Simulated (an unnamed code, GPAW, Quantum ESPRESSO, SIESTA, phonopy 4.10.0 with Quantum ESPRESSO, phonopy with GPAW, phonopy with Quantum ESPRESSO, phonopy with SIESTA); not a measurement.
**K3W (Fm-3m): frozen phonons in the unit cell**

Wanted: relaxed cell and Γ modes of K3W (Fm-3m), from more than one program.

Main program and level: Quantum ESPRESSO 7.5; DFT LDA, scalar-relativistic, plane waves, JTH PAW pseudopotentials (first level).

The structure was built from a prototype and need not be the compound's stable phase.

### Step 1. Set-up

It takes space group Fm-3m (No. 225, cubic). The conventional cell has a = 9.619 Å, b = 9.619 Å, c = 9.619 Å, α = 90.00°, β = 90.00°, γ = 90.00°. W has 8 K at 4.17 Å nearest. K has 8 K at 4.17 Å nearest. Nearest to K lie 4 W at 4.17 Å and 4 K at 4.17 Å. Farther neighbours are not listed.

Structure file:

```cif
data_structure
_symmetry_space_group_name_H-M 'Fm-3m'
_symmetry_Int_Tables_number 225
_cell_length_a 9.6194
_cell_length_b 9.6194
_cell_length_c 9.6194
_cell_angle_alpha 90.000
_cell_angle_beta 90.000
_cell_angle_gamma 90.000
_cell_volume 890.11
loop_
_atom_site_label
_atom_site_type_symbol
_atom_site_symmetry_multiplicity
_atom_site_Wyckoff_symbol
_atom_site_fract_x
_atom_site_fract_y
_atom_site_fract_z
_atom_site_occupancy
W1 W 4 a 0.00000 0.00000 0.00000 1
K1 K 4 b 0.00000 0.50000 0.00000 1
K2 K 8 c 0.75000 0.25000 0.75000 1
```

### Step 2. A probe with smearing

A cheap run with smearing and empty bands tells whether the crystal has a gap, which sets the smearing width and the k meshes later on.

This step: DFT LDA, scalar-relativistic, plane waves, PAW; PAW set soft_1 (unnamed code).

Input file input.yaml:

```yaml
crystal:
  lattice:
    - [-4.8097026, 0.0, 4.8097026]
    - [0.0, 4.8097026, 4.8097026]
    - [-4.8097026, 4.8097026, 0.0]
  atoms:
    - { symbol: W, position: [0.0, 0.0, 0.0] }
    - { symbol: K, position: [0.5, 0.5, 0.5] }
    - { symbol: K, position: [0.75, 0.75, 0.75] }
    - { symbol: K, position: [0.25, 0.25, 0.25] }
kpoints:
  mp_grid: { grid: [4, 4, 4] }
hamiltonian:
  xc: lda
  pseudopotentials: { kind: paw, paw: { folder: soft_1 }, xc_functional: pbe }
scf:
  occupations: { method: gaussian, width: 0.1 }
output:
  forces: true
  stress: true
  eigenvalues: true
```

Run with:

```sh
$ dft run input.yaml --threads 4 --pin off --max-ram 9216MiB --backend cpu --events-out ev --progress --plain --runs-dir out
```

Numbers of over 12 decimals in the logs are rounded to 6 here.

The program printed:

```text
Engine: dft, aarch64-unknown-linux-gnu
Pseudopotentials: kind: paw
Pseudopotential: W, paw, valence charge 14, recommended cutoff 420 eV (normal), soft_1/W.paw
Pseudopotential: K, paw, valence charge 9, recommended cutoff 420 eV (normal), soft_1/K.paw
Functional definition: SPW92
  exchange = slater_x
  correlation = pw_c
Crystal: 4 atoms, lattice volume = 222.528 Å³
Basis set: ecut = 420 eV, 4285 PW (Γ)
Bands: 25, of which v1, the nominal top of the filled ones, is band 21 counted from 1 (20 counted from 0)
Symmetry: 48 space group operations
Space group: Fm-3m (ITA 225), of the structure as read, at distance tolerance 6.1e-5 Å
k-points: 8 of 64
Non-local potential: W, projectors of the file, l = 0: 3, l = 1: 2, l = 2: 2, l = 3: 1
Non-local potential: K, projectors of the file, l = 0: 3, l = 1: 2, l = 2: 2
PAW form: soft (Blöchl's): semilocal exchange-correlation on the pseudo side does not see the compensation charge
[...]
E_smearing   = -0.123785  (= −TS)
  E_closure    = -0.000000  (closes the sum)
  Σ components = -14610.487546   (vs F -14610.487546, Δ=0.00e0)
--- Forces (eV/Å), atoms counted from 1 ---
  atom   1  W      0.00000000     0.00000000     0.00000000
  atom   2  K     -0.00000000    -0.00000000    -0.00000000
  atom   3  K     -0.00000000     0.00000000     0.00000000
  atom   4  K      0.00000000    -0.00000000    -0.00000000
  max |Σ_I F_I| component: 2.31e-18 eV/Å
--- Stress (GPa, compression-positive) ---
       -2.653602      -0.000000      -0.000000
       -0.000000      -2.653602      -0.000000
       -0.000000      -0.000000      -2.653602
  P = ⅓ Tr σ = -2.6536 GPa (-26.536 kbar)
--- Band table (eV; the first three rows and the last of 8) ---
  k-point 0: bands = [... 17 lower, 2.5609, 2.5609, 2.5609, 2.5683, 2.5683, 4.2934, 4.2966, 4.2966]
  k-point 1: bands = [... 17 lower, 2.4802, 2.5568, 2.5568, 2.6261, 2.6261, 2.8475, 4.2047, 4.2047]
  k-point 2: bands = [... 17 lower, 1.9403, 2.5203, 2.5484, 2.5484, 2.6979, 2.6979, 4.0895, 4.0895]
  k-point 7: bands = [... 17 lower, 2.2344, 2.3125, 2.3125, 2.6626, 2.7126, 3.0998, 3.0998, 3.4459]
[key lines of the parts left out:]
SCF converged after 12 iterations
Free energy (F): -14610.487546 eV
Fermi energy:    2.611254 eV
```

It took 1 s on 4 threads of Arm Neoverse V1, shared host; peak memory 0.45 GiB.

Numbers from this step:

```
pressure          : -2.654 GPa
volume per atom   : 55.63 Å³
gap on the k-mesh : 0 eV
```

No gap opens on this mesh, so smearing is kept; the start stands at -2.7 GPa.

### Step 3. Relaxing the cell, Quantum ESPRESSO LDA

A level has its own equilibrium cell, which is sought here; levels that aren't relaxed below take the first one's cell. Plane waves with JTH PAW potentials: the basis doesn't move with the atoms and converges with the cutoff.

This step: DFT LDA, scalar-relativistic, plane waves, JTH PAW pseudopotentials (Quantum ESPRESSO 7.5).

Input file relax.py:

```python
import os
import numpy as np
from ase.io import read, write
from ase.calculators.espresso import Espresso, EspressoProfile
from ase.constraints import FixSymmetry
from ase.optimize import BFGS
from ase.filters import FrechetCellFilter

def calculator(label):
    return Espresso(profile=EspressoProfile(command='mpirun -n 4 pw.x -nk 4', pseudo_dir=os.path.abspath('pseudo')), directory=label,
                    pseudopotentials={'W': 'W.upf', 'K': 'K.upf'}, kpts=(8, 8, 8),
                    input_data=dict(ecutwfc=54.0, ecutrho=270.0, occupations='smearing', smearing='fd', degauss=0.00735, conv_thr=1e-10,
                                    mixing_beta=0.7, electron_maxstep=200, tprnfor=True, tstress=True, disk_io='none'))

atoms = read('POSCAR')
atoms.set_constraint(FixSymmetry(atoms, symprec=1e-3))
atoms.calc = calculator('relax')
opt = BFGS(FrechetCellFilter(atoms), trajectory='relax.traj')
if not opt.run(fmax=0.002, steps=80):
    raise RuntimeError('relaxation not converged')
print('cell', atoms.cell.cellpar().round(4), 'volume per atom', round(atoms.get_volume() / len(atoms), 4))
```

Input file POSCAR:

```
W  K 
 1.0000000000000000
    -4.8097025999999996    0.0000000000000000    4.8097025999999996
     0.0000000000000000    4.8097025999999996    4.8097025999999996
    -4.8097025999999996    4.8097025999999996    0.0000000000000000
 W   K  
   1   3
Direct
 -0.0000000000000000  0.0000000000000000 -0.0000000000000000
  0.5000000000000001  0.5000000000000001  0.4999999999999999
  0.7500000000000000  0.7500000000000000  0.7500000000000000
  0.2500000000000001  0.2500000000000001  0.2499999999999999
```

Run with:

```sh
$ python relax.py
```

The program printed:

```text
[clock times left out]
Step          Energy          fmax
BFGS:    0   -14564.853593        0.869159
BFGS:    1   -14564.885727        0.860546
BFGS:    2   -14565.352602        0.686277
BFGS:    3   -14565.689136        0.424043
BFGS:    4   -14565.839533        0.064438
BFGS:    5   -14565.842186        0.011214
BFGS:    6   -14565.842307        0.000568
cell [ 5.792  5.792  5.792 60.    60.    60.   ] volume per atom 34.3483
```

Relaxation path:

```
step  energy less that of the first step (eV)  volume (Å³)
   1                                   0.0000       222.53
   2                                  -0.0321       220.47
   3                                  -0.4990       189.76
   4                                  -0.8355       163.32
   5                                  -0.9859       140.57
   6                                  -0.9886       136.85
   7                                  -0.9887       137.39
```

```
     cell as run  before  after   change
           a (Å)   6.802  5.792  -14.8 %
           b (Å)   6.802  5.792  -14.8 %
           c (Å)   6.802  5.792  -14.8 %
volume (Å³/atom)   55.63  34.35  -38.3 %
```

Final coordinates:

```
CELL_PARAMETERS angstrom
-4.09554 0.00000 4.09554
0.00000 4.09554 4.09554
-4.09554 4.09554 0.00000
ATOMIC_POSITIONS crystal
W 0.00000 0.00000 0.00000
K 0.50000 0.50000 0.50000
K 0.75000 0.75000 0.75000
K 0.25000 0.25000 0.25000
```

Numbers from this step:

```yaml
volume_per_atom: 34.35 Å³
```

The cutoff is raised for this step, since the stress converges more slowly than the forces and a low one would shrink the cell.

### Step 4. Displaced cells, Quantum ESPRESSO LDA (own cell)

At the zone centre all cells move alike, so single atoms of the unit cell are moved, by 0.01 Å along the few directions that symmetry leaves unlike.

Input file forces.py:

```python
import os
import numpy as np
from ase.io import read, write
from ase.calculators.espresso import Espresso, EspressoProfile
from glob import glob

def calculator(label):
    return Espresso(profile=EspressoProfile(command='mpirun -n 4 pw.x -nk 4', pseudo_dir=os.path.abspath('pseudo')), directory=label,
                    pseudopotentials={'W': 'W.upf', 'K': 'K.upf'}, kpts=(8, 8, 8),
                    input_data=dict(ecutwfc=40.0, ecutrho=200.0, occupations='smearing', smearing='fd', degauss=0.00735, conv_thr=1e-10,
                                    mixing_beta=0.7, electron_maxstep=200, tprnfor=True, tstress=False, disk_io='none'))

forces = []
for name in sorted(glob('POSCAR-*')):
    atoms = read(name, format='vasp')
    atoms.calc = calculator(name.replace('POSCAR', 'disp'))
    forces.append(atoms.get_forces())
    print(name, 'energy', round(atoms.get_potential_energy(), 6), 'eV  largest force', round(float(abs(forces[-1]).max()), 5), 'eV/A', flush=True)
np.save('forces.npy', np.array(forces))
```

Input file POSCAR:

```
W  K 
 1.0000000000000000
    -4.0955443000000002    0.0000000000000000    4.0955443000000038
     0.0000000000000000    4.0955442999999994    4.0955442999999985
    -4.0955443000000002    4.0955443000000038    0.0000000000000000
 W   K  
   1   3
Direct
  0.0000000000000000  0.0000000000000000 -0.0000000000000000
  0.5000000000000000  0.5000000000000000  0.5000000000000001
  0.7500000000000001  0.7500000000000000  0.7500000000000000
  0.2500000000000000  0.2500000000000000  0.2500000000000001
```

Input file displace.py:

```python
import phonopy
from phonopy.interface.calculator import read_crystal_structure, write_supercells_with_displacements

cell, info = read_crystal_structure('POSCAR', interface_mode='vasp')
ph = phonopy.Phonopy(cell, supercell_matrix=[1, 1, 1], primitive_matrix='P')
ph.generate_displacements(distance=0.01)
write_supercells_with_displacements('vasp', ph.supercell, ph.supercells_with_displacements)
ph.save('phonopy_disp.yaml')
print(len(ph.supercells_with_displacements), 'displaced supercells of', len(ph.supercell), 'atoms')
```

Run with:

```sh
$ python displace.py
$ python forces.py
```

The program printed:

```text
POSCAR-001 energy -14565.814238 eV  largest force 0.00979 eV/A
POSCAR-002 energy -14565.814254 eV  largest force 0.00758 eV/A
POSCAR-003 energy -14565.814232 eV  largest force 0.01064 eV/A
```

The largest force components lie between 0.0076 and 0.011 eV/Å. The forces are taken at 40 Ry, well under the cutoff of the relaxation, so they carry a larger basis error.

### Step 5. Force constants by phonopy, Quantum ESPRESSO LDA (own cell)

Forces over shifts give the constants, symmetry fills in the rest, and the drift of the forces is removed so that the acoustic modes vanish at Γ.

Input file phonons.py:

```python
import numpy as np
import phonopy

ph = phonopy.load('phonopy_disp.yaml', produce_fc=False, is_nac=False)
f = np.load('forces.npy')
ph.forces = f - f.mean(axis=1, keepdims=True)
ph.produce_force_constants()
ph.symmetrize_force_constants()
ph.run_qpoints([[0, 0, 0]])
print('THz', np.round(ph.qpoints.frequencies[0], 3))
ph.set_irreps([0, 0, 0], degeneracy_tolerance=0.05)
ph.show_irreps()
```

Run with:

```sh
$ python phonons.py
```

The program printed:

```text
THz [-0.    -0.     0.     1.96   1.96   1.96   3.341  3.341  3.341  3.514
  3.514  3.514]

-------------------------------
  Irreducible representations
-------------------------------
q-point: [0. 0. 0.]
Point group: m-3m
Point group at q-point: m-3m

Original rotation matrices:

     1         2         3         4         5         6
 --------  --------  --------  --------  --------  --------
  1  0  0  -1  0  0   1  1  1  -1 -1 -1   0  1  0   0 -1  0
  0  1  0   0 -1  0   0  0 -1   0  0  1   1  0  0  -1  0  0
  0  0  1   0  0 -1  -1  0  0   1  0  0  -1 -1 -1   1  1  1

     7         8         9        10        11        12
 --------  --------  --------  --------  --------  --------
  0  0 -1   0  0  1   0  0  1   0  0 -1  -1  0  0   1  0  0
  1  1  1  -1 -1 -1  -1 -1 -1   1  1  1   0 -1  0   0  1  0
  0 -1  0   0  1  0   1  0  0  -1  0  0   1  1  1  -1 -1 -1

    13        14        15        16        17        18
 --------  --------  --------  --------  --------  --------
 -1 -1 -1   1  1  1   0 -1  0   0  1  0   0  0  1   0  0 -1
  0  0  1   0  0 -1  -1  0  0   1  0  0   0  1  0   0 -1  0
  0  1  0   0 -1  0   0  0 -1   0  0  1  -1 -1 -1   1  1  1

    19        20        21        22        23        24
 --------  --------  --------  --------  --------  --------
 -1  0  0   1  0  0  -1 -1 -1   1  1  1   0 -1  0   0  1  0
  0  0 -1   0  0  1   1  0  0  -1  0  0   1  1  1  -1 -1 -1
  0 -1  0   0  1  0   0  0  1   0  0 -1  -1  0  0   1  0  0

    25        26        27        28        29        30
 --------  --------  --------  --------  --------  --------
  1  0  0  -1  0  0   1  1  1  -1 -1 -1   0  1  0   0 -1  0
 -1 -1 -1   1  1  1   0 -1  0   0  1  0   0  0  1   0  0 -1
  0  1  0   0 -1  0   0  0 -1   0  0  1   1  0  0  -1  0  0

    31        32        33        34        35        36
 --------  --------  --------  --------  --------  --------
  0  0 -1   0  0  1  -1 -1 -1   1  1  1   0 -1  0   0  1  0
[...]
37        38        39        40        41        42
 --------  --------  --------  --------  --------  --------
[...]
43        44        45        46        47        48
 --------  --------  --------  --------  --------  --------
[...]
Transformation matrix:

-0.500  0.000 -0.500
 0.000  0.500  0.500
 0.500  0.500 -0.000

Rotation matrices after transformation matrix:

     E         i        C4        S4       C4^2       sgh
 --------  --------  --------  --------  --------  --------
[...]
C4        S4       C4^2       sgh       C2        sgd
 --------  --------  --------  --------  --------  --------
[...]
C4^2       sgh       C2        sgd       C3        S6
 --------  --------  --------  --------  --------  --------
[...]
C2        sgd       C3        S6        C4        S4
 --------  --------  --------  --------  --------  --------
[...]
C3        S6        C2        sgd       C3        S6
 --------  --------  --------  --------  --------  --------
[...]
C4        S4        C3        S6        C4        S4
 --------  --------  --------  --------  --------  --------
[...]
0  1  0   0 -1  0   0  0  1   0  0 -1   0  0  1   0  0 -1
  1  0  0  -1  0  0   1  0  0  -1  0  0   0 -1  0   0  1  0

    C3        S6        C2        sgd       C3        S6
 --------  --------  --------  --------  --------  --------
  0 -1  0   0  1  0  -1  0  0   1  0  0   0 -1  0   0  1  0
  0  0  1   0  0 -1   0  0  1   0  0 -1   0  0 -1   0  0  1
 -1  0  0   1  0  0   0  1  0   0 -1  0   1  0  0  -1  0  0

    C2        sgd       C3        S6        C4        S4
 --------  --------  --------  --------  --------  --------
 -1  0  0   1  0  0   0  1  0   0 -1  0   1  0  0  -1  0  0
  0  0 -1   0  0  1   0  0 -1   0  0  1   0  0 -1   0  0  1
  0 -1  0   0  1  0  -1  0  0   1  0  0   0  1  0   0 -1  0

Character table:

  1 (  -0.000): T1u
    ( 3,   0.0) ( 3, 180.0) ( 1,   0.0) ( 1, 180.0) ( 1, 180.0) ( 1,   0.0)
    ( 1,   0.0) ( 1, 180.0) ( 1, 180.0) ( 1,   0.0) ( 1, 180.0) ( 1,   0.0)
    ( 1, 180.0) ( 1,   0.0) ( 1, 180.0) ( 1,   0.0) ( 0,   0.0) ( 0,   0.0)
    ( 1, 180.0) ( 1,   0.0) ( 0,   0.0) ( 0,   0.0) ( 1,   0.0) ( 1, 180.0)
    ( 0,   0.0) ( 0,   0.0) ( 1, 180.0) ( 1,   0.0) ( 0,   0.0) ( 0,   0.0)
    ( 1,   0.0) ( 1, 180.0) ( 0,   0.0) ( 0,   0.0) ( 1,   0.0) ( 1, 180.0)
    ( 0,   0.0) ( 0,   0.0) ( 1, 180.0) ( 1,   0.0) ( 0,   0.0) ( 0,   0.0)
    ( 1, 180.0) ( 1,   0.0) ( 0,   0.0) ( 0,   0.0) ( 1,   0.0) ( 1, 180.0)

  4 (   1.960): T1u
    ( 3,   0.0) ( 3, 180.0) ( 1,   0.0) ( 1, 180.0) ( 1, 180.0) ( 1,   0.0)
    ( 1,   0.0) ( 1, 180.0) ( 1, 180.0) ( 1,   0.0) ( 1, 180.0) ( 1,   0.0)
    ( 1, 180.0) ( 1,   0.0) ( 1, 180.0) ( 1,   0.0) ( 0,   0.0) ( 0,   0.0)
    ( 1, 180.0) ( 1,   0.0) ( 0,   0.0) ( 0,   0.0) ( 1,   0.0) ( 1, 180.0)
    ( 0,   0.0) ( 0,   0.0) ( 1, 180.0) ( 1,   0.0) ( 0,   0.0) ( 0,   0.0)
    ( 1,   0.0) ( 1, 180.0) ( 0,   0.0) ( 0,   0.0) ( 1,   0.0) ( 1, 180.0)
    ( 0,   0.0) ( 0,   0.0) ( 1, 180.0) ( 1,   0.0) ( 0,   0.0) ( 0,   0.0)
    ( 1, 180.0) ( 1,   0.0) ( 0,   0.0) ( 0,   0.0) ( 1,   0.0) ( 1, 180.0)

  7 (   3.341): T2g
[...]
10 (   3.514): T1u
    ( 3,   0.0) ( 3, 180.0) ( 1,   0.0) ( 1, 180.0) ( 1, 180.0) ( 1,   0.0)
    ( 1,   0.0) ( 1, 180.0) ( 1, 180.0) ( 1,   0.0) ( 1, 180.0) ( 1,   0.0)
    ( 1, 180.0) ( 1,   0.0) ( 1, 180.0) ( 1,   0.0) ( 0,   0.0) ( 0,   0.0)
    ( 1, 180.0) ( 1,   0.0) ( 0,   0.0) ( 0,   0.0) ( 1,   0.0) ( 1, 180.0)
    ( 0,   0.0) ( 0,   0.0) ( 1, 180.0) ( 1,   0.0) ( 0,   0.0) ( 0,   0.0)
    ( 1,   0.0) ( 1, 180.0) ( 0,   0.0) ( 0,   0.0) ( 1,   0.0) ( 1, 180.0)
    ( 0,   0.0) ( 0,   0.0) ( 1, 180.0) ( 1,   0.0) ( 0,   0.0) ( 0,   0.0)
    ( 1, 180.0) ( 1,   0.0) ( 0,   0.0) ( 0,   0.0) ( 1,   0.0) ( 1, 180.0)
```

Worked out from the results:

| Item | Value |
| --- | --- |
| highest optical zone-centre mode (no LO-TO term) | 117.2 cm⁻¹ |
| lowest optical zone-centre mode | 65.39 cm⁻¹ |

No LO-TO term; unit eigenvectors of the mass-weighted matrix. The modes at Γ (shares of kinetic energy by element, %):

```
mode  frequency (cm⁻¹)  symmetry  W %  K %
   1               0.0       T1u   61   39
   2               0.0       T1u   61   39
   3               0.0       T1u   61   39
   4              65.4       T1u   35   65
   5              65.4       T1u   35   65
   6              65.4       T1u   35   65
   7             111.5       T2g    0  100
   8             111.5       T2g    0  100
   9             111.5       T2g    0  100
  10             117.2       T1u    4   96
  11             117.2       T1u    4   96
  12             117.2       T1u    4   96
```

Displacements in mode 5 (65.4 cm⁻¹), the largest set to 1:
```
W1  -0.40  0.07 -0.08
K2   1.00 -0.18  0.20
K3   0.43 -0.08  0.09
K4   0.43 -0.08  0.09
```

Displacements in mode 12 (117.2 cm⁻¹), the largest set to 1:
```
W1  -0.10  0.07  0.15
K2  -0.67  0.50  1.00
K3   0.57 -0.42 -0.85
K4   0.57 -0.42 -0.85
```

The lowest optical mode at Γ lies at 65 cm⁻¹.

### Step 6. Displaced cells, GPAW LDA

Plane waves don't move with the atoms and converge with the cutoff; the PAW setups add fixed atomic parts.

This step: DFT LDA, scalar-relativistic, plane waves, GPAW PAW setups (GPAW 26.7.0).

Input file forces.py:

```python
import os
import numpy as np
from ase.io import read, write
from gpaw import GPAW, PW, FermiDirac
from glob import glob
from ase.parallel import parprint, world

def calculator(label):
    return GPAW(mode=PW(500), xc='LDA', kpts={'size': (10, 10, 10), 'gamma': True}, occupations=FermiDirac(0.1),
                convergence={'forces': 1e-4, 'density': 1e-7}, maxiter=200, txt=label + '.txt')

forces = []
for name in sorted(glob('POSCAR-*')):
    atoms = read(name, format='vasp')
    atoms.calc = calculator(name.replace('POSCAR', 'disp'))
    forces.append(atoms.get_forces())
    parprint(name, 'energy', round(atoms.get_potential_energy(), 6), 'eV  largest force', round(float(abs(forces[-1]).max()), 5), 'eV/A', flush=True)
if world.rank == 0:
    np.save('forces.npy', np.array(forces))
```

POSCAR is that of step 4.

displace.py is that of step 4.

Run with:

```sh
$ python displace.py
$ mpirun -n 4 gpaw python forces.py
```

The program printed:

```text
POSCAR-001 energy -8.983791 eV  largest force 0.00973 eV/A
POSCAR-002 energy -8.983805 eV  largest force 0.00753 eV/A
POSCAR-003 energy -8.983785 eV  largest force 0.01059 eV/A
```

Worked out from the results:

```yaml
net_force_left_over_by_displaced_cell: 0, 0, 0 eV/Å
```

The largest force components lie between 0.0075 and 0.011 eV/Å.

(Part 1 of 2 ends here.)

[Host names and launcher messages were left out of these logs when they were recorded.]

[Logs are printed without paths, hosts, clocks, repeated set-up lines and the standing remarks that a program may print on its own settings, such as how far it seeks lower states.]

[Hosts, paths, dates, database ids (printed as entryN), source tags and the programs' standing remarks are cut or masked in the printed files.]
